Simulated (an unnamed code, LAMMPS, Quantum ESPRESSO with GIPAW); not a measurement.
# 11B and 7Li NMR of a model of borate glass

Wanted: shifts and quadrupolar couplings for each kind of site, and the spectra that follow. The system is a borate glass of 29 atoms, B8Li6O15.

**1. Making the glass**

A disordered network takes many picoseconds of dynamics to form, which is cheap only with a classical potential.

4 B2O3 and 3 Li2O are placed at random in a cube, melted at 2600 K and cooled at 100 K/ps under a pair potential with partial charges, then annealed from 600 K and put through a short minimisation. The parameters are a working set for making starting structures, not a validated force field for this composition.

File glass.data:

```
glass

29 atoms
3 atom types

0 6.6039 xlo xhi
0 6.6039 ylo yhi
0 6.6039 zlo zhi

Masses

1 10.810 # B
2 6.940 # Li
3 15.999 # O

Atoms # charge

1 1 1.4175 2.2946 4.7373 2.3933
2 1 1.4175 4.3066 5.2948 6.0151
3 1 1.4175 2.3346 4.3712 5.4557
4 1 1.4175 2.9958 0.0922 5.4997
5 1 1.4175 4.1951 2.7140 5.0044
6 1 1.4175 4.1539 4.8013 1.7703
7 1 1.4175 3.2694 0.1824 2.2423
8 1 1.4175 0.9625 5.2765 3.7531
9 2 0.4725 1.1133 1.0610 1.8441
10 2 0.4725 0.2574 5.1488 5.7417
11 2 0.4725 1.4203 2.4776 3.7968
12 2 0.4725 5.6203 5.9673 0.8870
13 2 0.4725 4.9653 1.2209 0.1847
14 2 0.4725 2.3973 2.3562 1.0726
15 3 -0.9450 4.3927 5.2541 3.6512
16 3 -0.9450 4.9161 2.4079 3.1195
17 3 -0.9450 5.7832 4.0811 4.0101
18 3 -0.9450 0.3347 2.8093 1.8818
19 3 -0.9450 6.4212 1.3046 4.9040
20 3 -0.9450 0.3967 1.1440 6.5722
21 3 -0.9450 3.5757 3.6892 3.3252
22 3 -0.9450 5.7474 4.0243 0.4411
23 3 -0.9450 1.7227 5.6188 0.8199
24 3 -0.9450 4.7684 0.6540 3.2853
25 3 -0.9450 5.8939 2.6603 5.9139
26 3 -0.9450 0.0374 6.1031 2.3629
27 3 -0.9450 0.9806 3.8853 0.3571
28 3 -0.9450 2.0373 1.6693 5.4123
29 3 -0.9450 2.1547 0.3859 3.7978
```

File in.glass:

```
units metal
atom_style charge
boundary p p p
read_data glass.data
pair_style hybrid/overlay coul/dsf 0.25 8.0 buck 7.0 pedone 4.0
pair_coeff * * coul/dsf
pair_coeff 1 1 buck 484.4 0.35 0.0 # B-B
pair_coeff 1 1 pedone 0.0 1.0 1.0 20.0 # short-range wall
pair_coeff 1 2 pedone 0.0 1.0 1.0 20.0 # short-range wall
pair_coeff 1 3 buck 206941.81 0.124 35.0018 # B-O
pair_coeff 1 3 pedone 0.0 1.0 1.0 0.3 # short-range wall
pair_coeff 2 2 pedone 0.0 1.0 1.0 20.0 # short-range wall
pair_coeff 2 3 buck 41051.94 0.151 0.0 # Li-O
pair_coeff 2 3 pedone 0.0 1.0 1.0 0.3 # short-range wall
pair_coeff 3 3 buck 9022.79 0.265 85.0921 # O-O
pair_coeff 3 3 pedone 0.0 1.0 1.0 30.0 # short-range wall
neigh_modify every 1 delay 0 check yes one 4000
minimize 1e-6 1e-6 300 3000
reset_timestep 0
timestep 0.001
velocity all create 2600 326 mom yes rot yes
thermo_style custom step temp pe press vol density
thermo 5000
fix 1 all nvt temp 2600 2600 0.1
run 20000
unfix 1
timestep 0.002
thermo 958
dump 1 all custom 2300 quench.dump id type xs ys zs
dump_modify 1 sort id
fix 2 all nvt temp 2600 300 0.1
run 11500
unfix 2
undump 1
thermo 2500
fix 3 all nvt temp 600 300 0.1
run 15000
unfix 3

minimize 1e-10 1e-8 2000 20000
write_dump all custom final.dump id type xs ys zs modify sort id
```

Started as:

```console
$ lmp -in in.glass -log none -nocite
```

Numbers of over 12 decimals in the logs are rounded to 6 here.

The log of the run:

```text
LAMMPS
  orthogonal box = (0 0 0) to (6.6039 6.6039 6.6039)
  29 atoms
   Step          Temp          E_pair         E_mol          TotEng         Press
       217   0             -262.3673       0             -262.3673      -21252.066
217 steps with 29 atoms
Minimization stats:
  Stopping criterion = energy tolerance
  Energy initial, next-to-last, final =
   Step          Temp          PotEng         Press          Volume        Density
         0   2600          -262.3673       13646.988      288.00595      2.1223613
      5000   2689.5453     -250.64672     -44532.243      288.00595      2.1223613
     10000   1883.0589     -253.0309       30565.181      288.00595      2.1223613
     15000   2358.2376     -252.05384     -74597.04       288.00595      2.1223613
     20000   2264.5995     -250.02163      47742.892      288.00595      2.1223613
20000 steps with 29 atoms
   Step          Temp          PotEng         Press          Volume        Density
     20000   2264.5995     -250.02163      47742.892      288.00595      2.1223613
     20118   2170.6622     -253.35917      70364.244      288.00595      2.1223613
     21076   1779.2328     -253.57556     -1713.2945      288.00595      2.1223613
     22034   1738.5744     -255.2546       38078.201      288.00595      2.1223613
     22992   2273.9159     -252.94342      87335.271      288.00595      2.1223613
     23950   2009.9667     -255.70045      51245.763      288.00595      2.1223613
     24908   1906.8555     -257.42609     -35462.294      288.00595      2.1223613
     25866   1334.9636     -257.52842      3790.0537      288.00595      2.1223613
     26824   1219.8378     -258.16223      46815.462      288.00595      2.1223613
     27782   637.10023     -258.48535     -4644.1399      288.00595      2.1223613
     28740   631.7259      -258.47529      14728.847      288.00595      2.1223613
     29698   553.42138     -260.01806     -1044.4723      288.00595      2.1223613
     30656   447.26116     -260.92652     -9612.4375      288.00595      2.1223613
     31500   417.56533     -261.48152     -37732.206      288.00595      2.1223613
11500 steps with 29 atoms
   Step          Temp          PotEng         Press          Volume        Density
     31500   417.56533     -261.48152     -37732.206      288.00595      2.1223613
     32500   441.94846     -260.33842     -30571.76       288.00595      2.1223613
     35000   521.85116     -261.03593     -35647.348      288.00595      2.1223613
     37500   469.21841     -261.19056     -12398.672      288.00595      2.1223613
     40000   460.07391     -261.16677     -41863.136      288.00595      2.1223613
     42500   467.91403     -261.16339     -40362.283      288.00595      2.1223613
     45000   322.17642     -261.56073     -46429.214      288.00595      2.1223613
     46500   332.19859     -261.48993     -14659.903      288.00595      2.1223613
15000 steps with 29 atoms
   Step          Temp          PotEng         Press          Volume        Density
     46500   332.19859     -261.48993     -14659.903      288.00595      2.1223613
     46569   332.19859     -262.68209     -37171.102      288.00595      2.1223613
69 steps with 29 atoms
Minimization stats:
  Stopping criterion = linesearch alpha is zero
  Energy initial, next-to-last, final =
     -261.489929414432   -262.68209083276   -262.68209083276
```

**2. DFT relaxation**

NMR parameters follow bond lengths and angles closely, so the start is relaxed by DFT first. The cell keeps its cubic shape and may change its volume.

This step: DFT, PBE, plane-wave PAW, default files, scalar-relativistic, relaxation (unnamed code).

File input.yaml:

```yaml
crystal:
  lattice:
    - [6.6039, 0.0, 0.0]
    - [0.0, 6.6039, 0.0]
    - [0.0, 0.0, 6.6039]
  atoms:
    - { symbol: B, position: [0.430254, 0.270992, 0.241852] }
    - { symbol: B, position: [0.61369, 0.658601, 0.224551] }
    - { symbol: B, position: [0.019736, 0.520582, 0.162561] }
    - { symbol: B, position: [0.571306, 0.011782, 0.980925] }
    - { symbol: B, position: [0.603722, 0.10983, 0.583149] }
    - { symbol: B, position: [0.194835, 0.486353, 0.801353] }
    - { symbol: B, position: [0.548774, 0.632337, 0.623147] }
    - { symbol: B, position: [0.000422, 0.133593, 0.670431] }
    - { symbol: Li, position: [0.875063, 0.785993, 0.870283] }
    - { symbol: Li, position: [0.308664, 0.900925, 0.512227] }
    - { symbol: Li, position: [0.276316, 0.858361, 0.913789] }
    - { symbol: Li, position: [0.941382, 0.117069, 0.245961] }
    - { symbol: Li, position: [0.687118, 0.394564, 0.952587] }
    - { symbol: Li, position: [0.908056, 0.45525, 0.510023] }
    - { symbol: O, position: [0.503979, 0.465379, 0.195726] }
    - { symbol: O, position: [0.10183, 0.311107, 0.72671] }
    - { symbol: O, position: [0.113254, 0.571696, 0.978612] }
    - { symbol: O, position: [0.099811, 0.367634, 0.281827] }
    - { symbol: O, position: [0.473722, 0.186273, 0.434251] }
    - { symbol: O, position: [0.535126, 0.0074, 0.756263] }
    - { symbol: O, position: [0.812842, 0.14761, 0.568472] }
    - { symbol: O, position: [0.560029, 0.728609, 0.43341] }
    - { symbol: O, position: [0.725806, 0.569305, 0.716676] }
    - { symbol: O, position: [0.409786, 0.135477, 0.078416] }
    - { symbol: O, position: [0.082808, 0.943216, 0.700743] }
    - { symbol: O, position: [0.565347, 0.808397, 0.069716] }
    - { symbol: O, position: [0.835287, 0.610449, 0.215378] }
    - { symbol: O, position: [0.360859, 0.575287, 0.704631] }
    - { symbol: O, position: [0.765748, 0.109081, 0.014971] }
  symmetry: { detect: false }
kpoints:
  mp_grid: { grid: [2, 2, 2] }
scf:
  occupations: { method: fermi_dirac, width: 0.05 }
hamiltonian:
  xc: pbe
output:
  forces: true
  stress: true
relax:
  f_tol: 0.04
  max_steps: 100
  escape_saddle: false
  cell: { stress_tol: 0.6, fix: [shape] }
```

Started as:

```console
$ dft run input.yaml --threads 4 --pin off --max-ram 8192MiB --backend cpu --events-out ev --progress --plain --runs-dir out
```

The log of the run:

```text
Engine: dft, aarch64-unknown-linux-gnu
Pseudopotentials: kind: paw
Pseudopotential: B, paw, valence charge 3, recommended cutoff 420 eV (normal), B.paw
Pseudopotential: Li, paw, valence charge 3, recommended cutoff 420 eV (normal), Li.paw
Pseudopotential: O, paw, valence charge 6, recommended cutoff 420 eV (normal), O.paw
Functional definition: PBE
  parameter kappa = 0.804
  parameter beta = 0.066725
  exchange = pbe_x(kappa = kappa, mu = beta*pi^2/3)
  correlation = pbe_c(beta = beta)
Crystal: 29 atoms, lattice volume = 288.006 Å³
Basis set: ecut = 420 eV, 5575 PW (Γ), exchange–correlation on 90×90×90 points (8 copies of the dense FFT grid, shifted against one another)
Bands: 95, of which v1, the nominal top of the filled ones, is band 66 counted from 1 (65 counted from 0)
Symmetry: 1 space group operations
k-points: 8
Non-local potential: B, projectors of the file, l = 0: 2, l = 1: 2, l = 2: 1
Non-local potential: Li, projectors of the file, l = 0: 3, l = 1: 2, l = 2: 1
Non-local potential: O, projectors of the file, l = 0: 2, l = 1: 2, l = 2: 1
PAW form: soft (Blöchl's): semilocal exchange-correlation on the pseudo side does not see the compensation charge
PAW one-centre angular grid: B, 110 points (default); XC on 64 Gauss nodes
PAW one-centre angular grid: Li, 110 points (default); XC on 64 Gauss nodes
PAW one-centre angular grid: O, 110 points (default); XC on 64 Gauss nodes
Initial density: superposition of atomic densities (neutral atoms: chi_scale 0, normalization atom), corrected by the library's trained network
Initial wavefunctions: pseudopotential atomic-orbital guess
Functional: x = pbe(κ = 0.804, μ = 0.219515), c = pbe(β = 0.066725)
SCF iter   1: F=—  HF=-11012.721965 eV  |F-HF|=—  |Δ(HF+E_count)|=         —  Δρ=3.49e-3  dr2=3.47e-2  ethr=1.77e-3  ⟨swp⟩=6.4  Hψ=3498  notcnv=0  defer=107
preconditioner: auto → Resta (q_TF=auto, 2.396 Å⁻¹)  ε∞=3.1  [insulator: Δε(μ)=3.501 eV  Ē_g=16.529 eV  σ=0.050 eV  W_gap=1.00  n_scr=80 (ndim 8)  ℏωp=24.0 eV  f_vac=0.103  D(μ)=0.00/eV (n_scr^D=0)  ε∞_Penn≈3.1]
SCF iter   2: F=—  HF=-11012.719394 eV  |F-HF|=—  |Δ(HF+E_count)|=   2.57e-3  Δρ=1.74e-3  dr2=6.92e-3  ethr=2.63e-5  ⟨swp⟩=2.1  Hψ=1223  notcnv=0  defer=157
SCF iter   3: F=—  HF=-11012.720708 eV  |F-HF|=—  |Δ(HF+E_count)|=   1.31e-3  Δρ=6.99e-4  dr2=2.05e-3  ethr=5.24e-6  ⟨swp⟩=2.0  Hψ=925  notcnv=0  defer=157
SCF iter   4: F=—  HF=-11012.721092 eV  |F-HF|=—  |Δ(HF+E_count)|=   3.84e-4  Δρ=2.10e-4  dr2=1.49e-4  ethr=1.55e-6  ⟨swp⟩=2.0  Hψ=896  notcnv=0  defer=157
SCF iter   5: F=—  HF=-11012.721164 eV  |F-HF|=—  |Δ(HF+E_count)|=   7.13e-5  Δρ=1.46e-4  dr2=5.05e-5  ethr=1.13e-7  ⟨swp⟩=2.0  Hψ=989  notcnv=0  defer=157
SCF iter   6: F=—  HF=-11012.721263 eV  |F-HF|=—  |Δ(HF+E_count)|=   1.00e-4  Δρ=3.56e-5  dr2=3.75e-6  ethr=3.82e-8  ⟨swp⟩=2.0  Hψ=1021  notcnv=0  defer=164
SCF iter   7: F=—  HF=-11012.721268 eV  |F-HF|=—  |Δ(HF+E_count)|=   4.87e-6  Δρ=2.09e-5  dr2=1.19e-6  ethr=2.84e-9  ⟨swp⟩=2.0  Hψ=976  notcnv=0  defer=164
SCF iter   8: F=—  HF=-11012.721269 eV  |F-HF|=—  |Δ(HF+E_count)|=   3.95e-7  Δρ=6.23e-6  dr2=1.45e-7  ethr=9.01e-10  ⟨swp⟩=2.0  Hψ=976  notcnv=0  defer=164
SCF iter   9: F=-11012.721269 eV  HF=-11012.721269 eV  |F-HF|=1.67e-8  |Δ(HF+E_count)|=   2.09e-7  Δρ=2.72e-6  dr2=2.46e-8  ethr=7.58e-11  ⟨swp⟩=4.0  Hψ=2121  notcnv=0
SCF 1 converged in 9 iterations: F = -11012.721269 eV  dr2 = 2.46e-8
[... from here on, the SCF cycles and remarks between the steps are left out, and one step in 2 is shown ...]
relax step   1: F+E_penalty+E_count = -11012.72126897 eV  Δ(F+E_penalty+E_count) = +0.000e0 eV  max|allowed force component| = 3.223e0 eV/Å  Δτ_max = 0.0000 Å  P = -6.493 GPa  Ω = 288.006 Å³  fix = [alpha, beta, gamma, b/a, c/a]  reactions: b/a -0.386, c/a -0.579 GPa; alpha -3.487, beta -1.452, gamma +0.477 GPa/rad  (9 SCF iters, dr2 threshold 1.00e-7 eV, accepted)
[...]
SCF converged after 4 iterations
Free energy (F): -11014.947839 eV
Harris-Foulkes:  -11014.947839 eV  (|F-HF|=1.48e-9)
Internal energy: -11014.947839 eV  (E = F + TS)
E sigma→0 (E₀):  -11014.947839 eV
Fermi energy:    5.737720 eV
--- Per-component energies (eV) ---
  E_band       = -992.677054
  E_kinetic    = 3179.406792
  E_local      = -8099.555534  (includes V_loc(G=0)·N_el)
  E_nonlocal   = 616.818291
  E_hartree    = 2878.821467
  E_xc         = -1427.738620
  E_vxc        = -1799.394066  (∫ρ·V_xc dr)
  E_paw        = -3138.272819  (= ΣΔE_a)
  E_vpaw       = -647.629910  (= ΣTr[D̂ρ^β])
  E_aug_tail   = 0.038158  (compensation charges beyond the density's cutoff)
  E_ewald      = -5024.465575
  E_smearing   = -0.000000  (= −TS)
  E_closure    = -0.000000  (closes the sum)
  Σ components = -11014.947839   (vs F -11014.947839, Δ=0.00e0)
--- Forces (eV/Å), atoms counted from 1 ---
  atom   1  B     -0.00294545    -0.00698482    -0.01425298
  atom   2  B      0.00446695    -0.01615608     0.00490988
  atom   3  B     -0.02899751    -0.01247554    -0.03005829
  atom   4  B     -0.00325590    -0.01036891    -0.00182608
  atom   5  B     -0.00024514    -0.00872558    -0.01381610
  atom   6  B      0.00549662    -0.00428024     0.00377649
  atom   7  B     -0.01848461     0.01383781    -0.01062337
  atom   8  B      0.00198307    -0.02174653    -0.01500827
  atom   9  Li    -0.00840923    -0.00211553     0.00181845
  atom  10  Li     0.00217867     0.00630563    -0.00297467
  atom  11  Li    -0.00496939    -0.00024211     0.00102702
  atom  12  Li    -0.00125913    -0.00367813     0.00230716
  atom  13  Li    -0.00926224    -0.00238513     0.00856404
  atom  14  Li     0.00175431    -0.00183651    -0.00343933
[...]
atom  25  O      0.00711683    -0.00147936     0.00611125
  atom  26  O     -0.00169678     0.01191814    -0.01141435
  atom  27  O      0.01163556     0.00830842     0.00468044
  atom  28  O      0.00565848    -0.00737221     0.00008600
  atom  29  O      0.01109859     0.00390030    -0.00309154
  max |Σ_I F_I| component: 3.02e-5 eV/Å
--- Stress (GPa, compression-positive) ---
       -0.439617      -1.702212       1.771440
       -1.702203       0.693231       2.807347
        1.771419       2.807344      -1.048912
  P = ⅓ Tr σ = -0.2651 GPa (-2.651 kbar)
--- Relaxed structure (12 steps of the walk, 10 accepted, 1 SCFs on fresh bases) ---
  F+E_penalty+E_count = -11014.94783929 eV   max|allowed force component| = 3.006e-2 eV/Å   (the final SCF, on the basis selected at the relaxed cell)
  cell:  # Å, volume = 274.9000 Å³
    - [6.502169, 0, 0]
    - [0, 6.502169, 0]
    - [0, 0, 6.502169]
  atoms:
    - { symbol: B, position: [0.485232, 0.257520, 0.237505] }
    - { symbol: B, position: [0.624167, 0.659877, 0.230343] }
    - { symbol: B, position: [0.00583702, 0.543850, 0.175740] }
    - { symbol: B, position: [0.600800, -0.00108583, 0.994649] }
    - { symbol: B, position: [0.613699, 0.115309, 0.590195] }
    - { symbol: B, position: [0.175079, 0.493040, 0.818894] }
    - { symbol: B, position: [0.522512, 0.606764, 0.608892] }
    - { symbol: B, position: [-0.00466867, 0.129753, 0.694809] }
    - { symbol: Li, position: [0.849914, 0.789644, 0.842173] }
    - { symbol: Li, position: [0.314302, 0.919360, 0.525324] }
    - { symbol: Li, position: [0.284093, 0.861912, 0.916236] }
    - { symbol: Li, position: [0.945787, 0.129575, 0.237782] }
    - { symbol: Li, position: [0.701718, 0.362946, 0.921239] }
    - { symbol: Li, position: [0.898817, 0.462765, 0.500410] }
    - { symbol: O, position: [0.574341, 0.437888, 0.177505] }
    - { symbol: O, position: [0.082530, 0.318525, 0.751423] }
    - { symbol: O, position: [0.082143, 0.609631, 0.977577] }
    - { symbol: O, position: [0.076639, 0.378824, 0.270405] }
    - { symbol: O, position: [0.473485, 0.183571, 0.442606] }
    - { symbol: O, position: [0.535458, 0.00296041, 0.748741] }
    - { symbol: O, position: [0.820387, 0.159830, 0.559220] }
    - { symbol: O, position: [0.503422, 0.708906, 0.419759] }
    - { symbol: O, position: [0.698825, 0.547135, 0.694901] }
    - { symbol: O, position: [0.426452, 0.120737, 0.086204] }
    - { symbol: O, position: [0.085198, 0.947467, 0.705053] }
    - { symbol: O, position: [0.567725, 0.784044, 0.053350] }
    - { symbol: O, position: [0.853660, 0.669502, 0.265543] }
    - { symbol: O, position: [0.331618, 0.588374, 0.717200] }
    - { symbol: O, position: [0.796400, 0.084529, 0.00496259] }
```

Wall time 34 s (4 threads of Arm Neoverse V2, shared host); peak memory 0.93 GiB.

Step by step:

```
step  energy less that of the first step (eV)  largest force component (eV/Å)  pressure (GPa)  volume (Å³)
   1                                   0.0000                          3.2228           -6.49       288.01
   2                                  -1.3404                          1.4303           -2.53       278.32
   3                                  -1.8352                          0.8651            0.58       270.88
   4                                  -2.1044                          0.5541            0.08       273.13
   5                                  -2.1923                          0.2296            0.01       273.52
   6                                  -2.1865                          0.5788           -0.20       275.66
   7                                  -2.2505                          0.2299            0.07       274.82
   8                                  -2.2501                          0.1823            0.31       274.85
   9                                  -2.2661                          0.1225           -0.09       274.66
  10                                  -2.2677                          0.0465           -0.03       274.91
  11                                  -2.2670                          0.0607           -0.01       275.02
  12                                  -2.2684                          0.0295            0.02       274.90
 13*                                  -2.2266                          0.0301           -0.27       274.90
```

Relaxation steps marked * repeat the geometry before them on a plane-wave basis chosen anew for their cell, so energy and pressure can jump there. Relaxation steps 8, 11 were tried and not accepted.

```
     cell as run  before  after  change
           a (Å)   6.604  6.502  -1.5 %
           b (Å)   6.604  6.502  -1.5 %
           c (Å)   6.604  6.502  -1.5 %
volume (Å³/atom)    9.93   9.48  -4.6 %
```

The atoms that moved most (Å, as changes of fractional coordinates times the final cell):

```
atom      dx      dy      dz  length
 O27   0.119   0.384   0.326   0.518
 O15   0.458  -0.179  -0.118   0.505
 O22  -0.368  -0.128  -0.089   0.400
  B1   0.357  -0.088  -0.028   0.369
 O17  -0.202   0.247  -0.007   0.319
Li13   0.095  -0.206  -0.204   0.305
 O23  -0.175  -0.144  -0.142   0.268
 O29   0.199  -0.160  -0.065   0.264
```

Final coordinates:

```xyz
29
Lattice="6.5022 0.0000 0.0000 0.0000 6.5022 0.0000 0.0000 0.0000 6.5022" Properties=species:S:1:pos:R:3 pbc="T T T"
B     3.1551    1.6744    1.5443
B     4.0584    4.2906    1.4977
B     0.0380    3.5362    1.1427
B     3.9065   -0.0071    6.4674
B     3.9904    0.7498    3.8375
B     1.1384    3.2058    5.3246
B     3.3975    3.9453    3.9591
B    -0.0304    0.8437    4.5178
Li    5.5263    5.1344    5.4760
Li    2.0436    5.9778    3.4157
Li    1.8472    5.6043    5.9575
Li    6.1497    0.8425    1.5461
Li    4.5627    2.3599    5.9901
Li    5.8443    3.0090    3.2538
O     3.7345    2.8472    1.1542
O     0.5366    2.0711    4.8859
O     0.5341    3.9639    6.3564
O     0.4983    2.4632    1.7582
O     3.0787    1.1936    2.8779
O     3.4816    0.0192    4.8684
O     5.3343    1.0392    3.6361
O     3.2733    4.6094    2.7293
O     4.5439    3.5576    4.5184
O     2.7729    0.7851    0.5605
O     0.5540    6.1606    4.5844
O     3.6914    5.0980    0.3469
O     5.5506    4.3532    1.7266
O     2.1562    3.8257    4.6634
O     5.1783    0.5496    0.0323
```

(Part 1 of 3 ends here.)

[Banner, clock, file and message-heading lines were taken out of the pw.x and gipaw.x logs.]

[Logs are printed without paths, hosts, clocks, repeated set-up lines and the standing remarks that a program may print on its own settings, such as how far it seeks lower states.]

[Hosts, paths, dates, database ids (printed as entryN), source tags and the programs' standing remarks are cut or masked in the printed files.]

[Where a shifted k mesh is named, it is that of the shielding runs; field gradients and relaxations by the unnamed code can have run on the unshifted mesh.]

[This study's Quantum ESPRESSO runs used a patched development version (8.0dev).]
